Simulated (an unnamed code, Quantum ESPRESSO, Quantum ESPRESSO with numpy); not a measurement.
# Quantum ESPRESSO and the unnamed code on the carriers of GeF2 (invented, CdI2 type), part 3 of 4

Wanted: the same band-edge quantities of GeF2 (invented, CdI2 type) from two programs at one cell.

Quantum ESPRESSO 7.5 and the unnamed code; DFT LDA, scalar-relativistic, plane waves, PseudoDojo norm-conserving pseudopotentials.

So far. Step 4 (Effective masses, Quantum ESPRESSO): The refined gap is 1.837 eV, within a few meV of the value on the ground-state mesh. Step 5 (Transport from the interpolated bands, Quantum ESPRESSO): The thermal density-of-states mass of electrons, 0.64 mₑ, agrees with 0.64 mₑ from the curvature and the valley count.

## (6) Deformation potentials, Quantum ESPRESSO

Levels of different cells share no zero. Differences between bands need none; single edges are taken against the potential at the nuclei and a deep semicore band.

Numbers from this step:

```yaml
modulus_for_uniform_scaling_voigt: 52.6 GPa
conduction_volume_potential: -1.232 eV, from the deepest semicore band
valence_volume_potential: -1.903 eV, from the deepest semicore band
longitudinal_constants: 107.9, 107.9, 28 GPa, along x, y and z of the run's Cartesian frame, ions relaxed
effective_acoustic_potentials: 1.85, 1.77 eV, electrons and holes, as the scattering model takes them: the volume part, with a shear part where a uniaxial potential or b and d were obtained; below cubic symmetry the r.m.s. over the strain directions that were run, each counted once
bulk_modulus: 28.2 GPa
volume_deformation_potential_of_the_gap: 0.671 eV, dE_gap/dlnV
pressure_coefficient_of_the_gap: -85.6 meV/GPa
```

Central differences at +-0.01; hydro per unit volume strain; mean over a degenerate set; potential at the nuclei: smooth potential under a Gaussian of 0.2 Å, mean over atoms; neither reference gives absolute potentials. Deformation, by row:

```
strain        band  point  kx (Å⁻¹)  ky (Å⁻¹)  kz (Å⁻¹)  dE/d(strain), from the electrostatic potential at the nuclei (eV)  the same from the deepest semicore band (eV)  lowest branch less the mean (eV)  highest branch less the mean (eV)
 hydro  conduction      A         0         0    -0.749                                                             -1.862                                        -1.232                                 -                                  -
 hydro     valence      H     0.626    -1.084    -0.749                                                             -2.533                                        -1.903                                 -                                  -
    xx  conduction      A         0         0    -0.749                                                             -3.138                                        -2.387                                 -                                  -
    xx     valence      H     0.626    -1.084    -0.749                                                             -2.972                                        -2.221                                 -                                  -
    zz  conduction      A         0         0    -0.749                                                               0.74                                         1.064                                 -                                  -
    zz     valence      H     0.626    -1.084    -0.749                                                             -1.478                                        -1.155                                 -                                  -
```

One per cent more volume, by uniform scaling, moves the gap of 1.84 eV by +7 meV.

## (7) Zone-centre phonons and dielectric response, Quantum ESPRESSO

The response to fields and displacements at Γ gives ε∞, the Born charges and the optical modes.

This step: DFT LDA, scalar-relativistic, plane waves, PseudoDojo norm-conserving pseudopotentials (Quantum ESPRESSO 7.5).

The input, ph.in:

```
phonons
 &inputph
    prefix='x',
    outdir='./tmp',
    fildyn='g.dyn',
    tr2_ph=1.0d-16,
    epsil=.true.,
 /
0.000000000 0.000000000 0.000000000
```

The input, scf.in:

```
 &control
    calculation='scf',
    prefix='x',
    outdir='./tmp',
    pseudo_dir='./pseudo',
    tprnfor=.true.,
    tstress=.true.,
 /
 &system
    ibrav=0,
    nat=3,
    ntyp=2,
    ecutwfc=84.0,
    occupations='fixed',
    nbnd=16,
 /
 &electrons
    conv_thr=1.0d-12,
    mixing_beta=0.7,
    electron_maxstep=100,
 /
ATOMIC_SPECIES
 Ge     72.6300  Ge.upf
 F      18.9984  F.upf
CELL_PARAMETERS angstrom
     3.348002413    0.000000000    0.000000000
    -1.674001206    2.899455141    0.000000000
     0.000000000    0.000000000    4.191786983
ATOMIC_POSITIONS crystal
 Ge     0.000000000   0.000000000   0.000000000
 F      0.333333333   0.666666667   0.254123995
 F      0.666666667   0.333333333   0.745876005
K_POINTS automatic
 9 9 6 0 0 0
```

On the command line:

```console
$ OMP_NUM_THREADS=1 mpirun -n 4 ph.x -nk 4 -in ph.in > ph.out
```

Log:

```text
[banner, memory and clock lines left out]
Program PHONON v.7.5

     ./tmp/x.save/

     IMPORTANT: XC functional enforced from input :
     Exchange-correlation= PW
                           (   1   4   0   0   0   0   0)
     Any further DFT definition will be discarded
     Please, verify this is what you really want

     G-vector sticks info

     Reading collected, re-writing distributed wavefunctions in ./tmp/

     Number and degeneracy of irreps per q-point
       N         xq(1)         xq(2)         xq(3)   N irreps
       1   0.000000000   0.000000000   0.000000000       6
        1   2   1   1   2   2

     Calculation of q =    0.0000000   0.0000000   0.0000000

     phonons

     bravais-lattice index     =            0
     lattice parameter (alat)  =       6.3268  a.u.
     unit-cell volume          =     274.5984 (a.u.)^3
     number of atoms/cell      =            3
     number of atomic types    =            2
     kinetic-energy cut-off    =      84.0000  Ry
     charge density cut-off    =     336.0000  Ry
     convergence threshold     =      1.0E-16
     beta                      =       0.7000
     number of iterations used =            4
     Exchange-correlation= PW
                           (   1   4   0   0   0   0   0)

     celldm(1)=    6.32681  celldm(2)=    0.00000  celldm(3)=    0.00000
     celldm(4)=    0.00000  celldm(5)=    0.00000  celldm(6)=    0.00000

     crystal axes: (cart. coord. in units of alat)
               a(1) = (  1.0000  0.0000  0.0000 )
               a(2) = ( -0.5000  0.8660  0.0000 )
               a(3) = (  0.0000  0.0000  1.2520 )

     reciprocal axes: (cart. coord. in units 2 pi/alat)
               b(1) = (  1.0000  0.5774 -0.0000 )
               b(2) = (  0.0000  1.1547  0.0000 )
               b(3) = (  0.0000 -0.0000  0.7987 )

     Atoms inside the unit cell:

     Cartesian axes

     site n.  atom      mass           positions (alat units)
        1  Ge     72.6300   tau(    1) = (    0.00000    0.00000    0.00000  )
        2  F      18.9984   tau(    2) = (   -0.00000    0.57735    0.31817  )
        3  F      18.9984   tau(    3) = (    0.50000    0.28868    0.93386  )

     Computing dynamical matrix for
                    q = (   0.0000000   0.0000000   0.0000000 )

     13 Sym.Ops. (with q -> -q+G )

     G cutoff =  340.6817  (  28595 G-vectors)     FFT grid: ( 40, 40, 48)
     number of k points=    62
                       cart. coord. in units 2pi/alat
        k(    1) = (   0.0000000   0.0000000   0.0000000), wk =   0.0041152
        k(    2) = (   0.0000000   0.0000000   0.1331175), wk =   0.0082305
        k(    3) = (   0.0000000   0.0000000   0.2662351), wk =   0.0082305
        k(    4) = (   0.0000000   0.0000000  -0.3993526), wk =   0.0041152
        k(    5) = (   0.0000000   0.1283001   0.0000000), wk =   0.0246914
        k(    6) = (   0.0000000   0.1283001   0.1331175), wk =   0.0246914
        k(    7) = (   0.0000000   0.1283001   0.2662351), wk =   0.0246914
        k(    8) = (   0.0000000   0.1283001  -0.3993526), wk =   0.0246914
        k(    9) = (   0.0000000   0.2566001   0.0000000), wk =   0.0246914
        k(   10) = (   0.0000000   0.2566001   0.1331175), wk =   0.0246914
        k(   11) = (   0.0000000   0.2566001   0.2662351), wk =   0.0246914
        k(   12) = (   0.0000000   0.2566001  -0.3993526), wk =   0.0246914
        k(   13) = (   0.0000000   0.3849002   0.0000000), wk =   0.0246914
        k(   14) = (   0.0000000   0.3849002   0.1331175), wk =   0.0246914
        k(   15) = (   0.0000000   0.3849002   0.2662351), wk =   0.0246914
        k(   16) = (   0.0000000   0.3849002  -0.3993526), wk =   0.0246914
[...]
k(   55) = (   0.0000000   0.5132002  -0.1331175), wk =   0.0246914
        k(   56) = (   0.0000000   0.5132002  -0.2662351), wk =   0.0246914
        k(   57) = (  -0.1111111   0.3207501  -0.1331175), wk =   0.0493827
        k(   58) = (  -0.1111111   0.3207501  -0.2662351), wk =   0.0493827
        k(   59) = (  -0.1111111   0.4490502  -0.1331175), wk =   0.0493827
        k(   60) = (  -0.1111111   0.4490502  -0.2662351), wk =   0.0493827
        k(   61) = (  -0.2222222   0.5132002  -0.1331175), wk =   0.0493827
        k(   62) = (  -0.2222222   0.5132002  -0.2662351), wk =   0.0493827

     PseudoPot. # 1 for Ge read from file:
     ./pseudo/Ge.upf
     Pseudo is Norm-conserving + core correction, Zval = 14.0
     Using radial grid of 1524 points,  6 beta functions with:
                l(1) =   0
                l(2) =   0
                l(3) =   1
                l(4) =   1
                l(5) =   2
                l(6) =   2

     PseudoPot. # 2 for F  read from file:
     ./pseudo/F.upf
     Pseudo is Norm-conserving + core correction, Zval =  7.0
     Using radial grid of  824 points,  5 beta functions with:
                l(1) =   0
                l(2) =   0
                l(3) =   1
                l(4) =   1
                l(5) =   2

     Mode symmetry, D_3d (-3m)  point group:

     Electric field:
     Dielectric constant
     Born effective charges as d Force / d E

     Atomic displacements:
     There are    6 irreducible representations

     Representation     1      1 modes -  To be done

     Representation     2      2 modes -  To be done

     Representation     3      1 modes -  To be done

     Representation     4      1 modes -  To be done

     Representation     5      2 modes -  To be done

     Representation     6      2 modes -  To be done

     Alpha used in Ewald sum =   2.8000

     Electric Fields Calculation

      thresh= 1.000E-02 alpha_mix =  0.700 |ddv_scf|^2 =  9.788E-07

      thresh= 9.893E-05 alpha_mix =  0.700 |ddv_scf|^2 =  2.493E-06

      thresh= 1.579E-04 alpha_mix =  0.700 |ddv_scf|^2 =  3.528E-08

      thresh= 1.878E-05 alpha_mix =  0.700 |ddv_scf|^2 =  4.630E-10

      thresh= 2.152E-06 alpha_mix =  0.700 |ddv_scf|^2 =  1.271E-11

      thresh= 3.565E-07 alpha_mix =  0.700 |ddv_scf|^2 =  3.008E-12

      thresh= 1.734E-07 alpha_mix =  0.700 |ddv_scf|^2 =  6.467E-14

      thresh= 2.543E-08 alpha_mix =  0.700 |ddv_scf|^2 =  2.682E-16

      thresh= 1.638E-09 alpha_mix =  0.700 |ddv_scf|^2 =  2.089E-17

     End of electric fields calculation

          Dielectric constant in cartesian axis

          (       4.014646352      -0.000000001       0.000000000 )
          (      -0.000000001       4.014646353       0.000000000 )
          (       0.000000000       0.000000000       2.878807194 )

          Effective charges (d Force / dE) in cartesian axis without acoustic sum rule applied (asr)

           atom    1  Ge    Mean Z*:        3.22521
      Ex  (        3.97103        0.00000        0.00000 )
      Ey  (        0.00000        3.97103       -0.00000 )
      Ez  (        0.00000        0.00000        1.73357 )
           atom    2  F     Mean Z*:       -1.61242
      Ex  (       -1.98535        0.00000        0.00000 )
      Ey  (        0.00000       -1.98535        0.00000 )
      Ez  (        0.00000        0.00000       -0.86656 )
           atom    3  F     Mean Z*:       -1.61242
      Ex  (       -1.98535        0.00000        0.00000 )
      Ey  (        0.00000       -1.98535        0.00000 )
      Ez  (        0.00000        0.00000       -0.86656 )

          Effective charges Sum: Mean:        0.00038
              0.00034        0.00000        0.00000
              0.00000        0.00034        0.00000
              0.00000       -0.00000        0.00045

          Effective charges (d Force / dE) in cartesian axis with asr applied:
           atom    1  Ge    Mean Z*:        3.22509
      E*x (        3.97092        0.00000        0.00000 )
      E*y (        0.00000        3.97092       -0.00000 )
      E*z (        0.00000       -0.00000        1.73342 )
           atom    2  F     Mean Z*:       -1.61254
      E*x (       -1.98546       -0.00000        0.00000 )
      E*y (       -0.00000       -1.98546        0.00000 )
      E*z (        0.00000       -0.00000       -0.86671 )
           atom    3  F     Mean Z*:       -1.61254
      E*x (       -1.98546       -0.00000        0.00000 )
      E*y (       -0.00000       -1.98546        0.00000 )
      E*z (        0.00000        0.00000       -0.86671 )

     Representation #   1 mode #   1

     Self-consistent Calculation

      thresh= 1.000E-02 alpha_mix =  0.700 |ddv_scf|^2 =  2.218E-05

      thresh= 4.709E-04 alpha_mix =  0.700 |ddv_scf|^2 =  2.795E-06

      thresh= 1.672E-04 alpha_mix =  0.700 |ddv_scf|^2 =  4.514E-07

      thresh= 6.719E-05 alpha_mix =  0.700 |ddv_scf|^2 =  2.158E-09

      thresh= 4.646E-06 alpha_mix =  0.700 |ddv_scf|^2 =  2.233E-11

      thresh= 4.726E-07 alpha_mix =  0.700 |ddv_scf|^2 =  1.852E-13

      thresh= 4.303E-08 alpha_mix =  0.700 |ddv_scf|^2 =  8.633E-15

[...]
End of self-consistent calculation

     Convergence has been achieved

     Representation #   2 modes #   2   3

     Self-consistent Calculation

[...]
End of self-consistent calculation

     Convergence has been achieved

     Representation #   3 mode #   4

     Self-consistent Calculation

[...]
End of self-consistent calculation

     Convergence has been achieved

     Representation #   4 mode #   5

     Self-consistent Calculation

[...]
End of self-consistent calculation

     Convergence has been achieved

     Representation #   5 modes #   6   7

     Self-consistent Calculation

[...]
End of self-consistent calculation

     Convergence has been achieved

     Representation #   6 modes #   8   9

     Self-consistent Calculation

      thresh= 1.000E-02 alpha_mix =  0.700 |ddv_scf|^2 =  9.672E-06

      thresh= 3.110E-04 alpha_mix =  0.700 |ddv_scf|^2 =  3.918E-06

      thresh= 1.979E-04 alpha_mix =  0.700 |ddv_scf|^2 =  1.534E-09

      thresh= 3.916E-06 alpha_mix =  0.700 |ddv_scf|^2 =  4.749E-11

      thresh= 6.891E-07 alpha_mix =  0.700 |ddv_scf|^2 =  1.543E-12

      thresh= 1.242E-07 alpha_mix =  0.700 |ddv_scf|^2 =  4.271E-15

      thresh= 6.535E-09 alpha_mix =  0.700 |ddv_scf|^2 =  1.732E-16

      thresh= 1.316E-09 alpha_mix =  0.700 |ddv_scf|^2 =  1.503E-18

     End of self-consistent calculation

     Convergence has been achieved

     Number of q in the star =    1
     List of q in the star:
          1   0.000000000   0.000000000   0.000000000

          Dielectric constant in cartesian axis

          (       4.014646352      -0.000000001       0.000000000 )
          (      -0.000000001       4.014646353       0.000000000 )
          (       0.000000000       0.000000000       2.878807194 )

          Effective charges (d Force / dE) in cartesian axis without acoustic sum rule applied (asr)

           atom    1  Ge    Mean Z*:        3.22521
      Ex  (        3.97103        0.00000        0.00000 )
      Ey  (        0.00000        3.97103       -0.00000 )
      Ez  (        0.00000        0.00000        1.73357 )
           atom    2  F     Mean Z*:       -1.61242
      Ex  (       -1.98535        0.00000        0.00000 )
      Ey  (        0.00000       -1.98535        0.00000 )
      Ez  (        0.00000        0.00000       -0.86656 )
           atom    3  F     Mean Z*:       -1.61242
      Ex  (       -1.98535        0.00000        0.00000 )
      Ey  (        0.00000       -1.98535        0.00000 )
      Ez  (        0.00000        0.00000       -0.86656 )

          Effective charges Sum: Mean:        0.00038
              0.00034        0.00000        0.00000
              0.00000        0.00034        0.00000
              0.00000       -0.00000        0.00045

          Effective charges (d Force / dE) in cartesian axis with asr applied:
           atom    1  Ge    Mean Z*:        3.22509
      E*x (        3.97092        0.00000        0.00000 )
      E*y (        0.00000        3.97092       -0.00000 )
      E*z (        0.00000       -0.00000        1.73342 )
           atom    2  F     Mean Z*:       -1.61254
      E*x (       -1.98546       -0.00000        0.00000 )
      E*y (       -0.00000       -1.98546        0.00000 )
      E*z (        0.00000       -0.00000       -0.86671 )
           atom    3  F     Mean Z*:       -1.61254
      E*x (       -1.98546       -0.00000        0.00000 )
      E*y (       -0.00000       -1.98546        0.00000 )
      E*z (        0.00000        0.00000       -0.86671 )

     Diagonalizing the dynamical matrix

     q = (    0.000000000   0.000000000   0.000000000 )

 **************************************************************************
     freq (    1) =      -3.528621 [THz] =    -117.702125 [cm-1]
     freq (    2) =      -3.528621 [THz] =    -117.702125 [cm-1]
     freq (    3) =       0.081852 [THz] =       2.730300 [cm-1]
     freq (    4) =       0.115609 [THz] =       3.856301 [cm-1]
     freq (    5) =       0.115609 [THz] =       3.856301 [cm-1]
     freq (    6) =       7.270414 [THz] =     242.514902 [cm-1]
     freq (    7) =       7.270414 [THz] =     242.514902 [cm-1]
     freq (    8) =       7.788004 [THz] =     259.779851 [cm-1]
     freq (    9) =       9.217193 [THz] =     307.452477 [cm-1]
 **************************************************************************

     Mode symmetry, D_3d (-3m)  point group:

     freq (   1-   2) =       -117.7  [cm-1]   --> E_u  L_3'       I
     freq (   3-   3) =          2.7  [cm-1]   --> A_2u L_2'       I
     freq (   4-   5) =          3.9  [cm-1]   --> E_u  L_3'       I
     freq (   6-   7) =        242.5  [cm-1]   --> E_g  L_3        R
     freq (   8-   8) =        259.8  [cm-1]   --> A_2u L_2'       I
     freq (   9-   9) =        307.5  [cm-1]   --> A_1g L_1        R
```

ε∞:

```
4.01 0.00 0.00
0.00 4.01 0.00
0.00 0.00 2.88
```

Born charge (rows field, columns displacement), before the sum rule (e), principal values of the symmetric part by kind of site:

```
atom  atoms with these values    low  middle   high   mean
 Ge1                        1   1.73    3.97   3.97   3.23
  F2                        2  -1.99   -1.99  -0.87  -1.61
```

In full for F2:

```
-1.99  0.00  0.00
 0.00 -1.99  0.00
 0.00  0.00 -0.87
```

Normalised displacements of the dynamical-matrix file; no sum rule. The modes at Γ (shares of kinetic energy by element, %) (negative means imaginary):

```
mode  frequency (cm⁻¹)     symmetry  Ge %  F %
   1            -117.7   E_u L_3' I    34   66
   2            -117.7   E_u L_3' I    34   66
   3               2.7  A_2u L_2' I    66   34
   4               3.9   E_u L_3' I    66   34
   5               3.9   E_u L_3' I    66   34
   6             242.5    E_g L_3 R     0  100
   7             242.5    E_g L_3 R     0  100
   8             259.8  A_2u L_2' I    34   66
   9             307.5   A_1g L_1 R     0  100
```

Displacements in mode 1 (-117.7 cm⁻¹), the largest set to 1:
```
Ge1  0.19 -0.52  0.00
F2  -0.37  1.00  0.00
F3  -0.37  1.00  0.00
```

Displacements in mode 8 (259.8 cm⁻¹), the largest set to 1:
```
Ge1  0.00  0.00  0.52
F2   0.00  0.00 -1.00
F3   0.00  0.00 -1.00
```

The principal values of the ε∞ are 2.88, 4.01 and 4.01. Mean Born charge (rows field, columns displacement), before the sum rule: Ge1 3.23, F2 -1.61 e.

[end of part 3 of 4]

[Launcher and loader lines and one remark on files are left out of these logs.]

[Logs are printed without paths, hosts, clocks, repeated set-up lines and the standing remarks that a program may print on its own settings, such as how far it seeks lower states.]

[Hosts, paths, dates, database ids (printed as entryN), source tags and the programs' standing remarks are cut or masked in the printed files.]
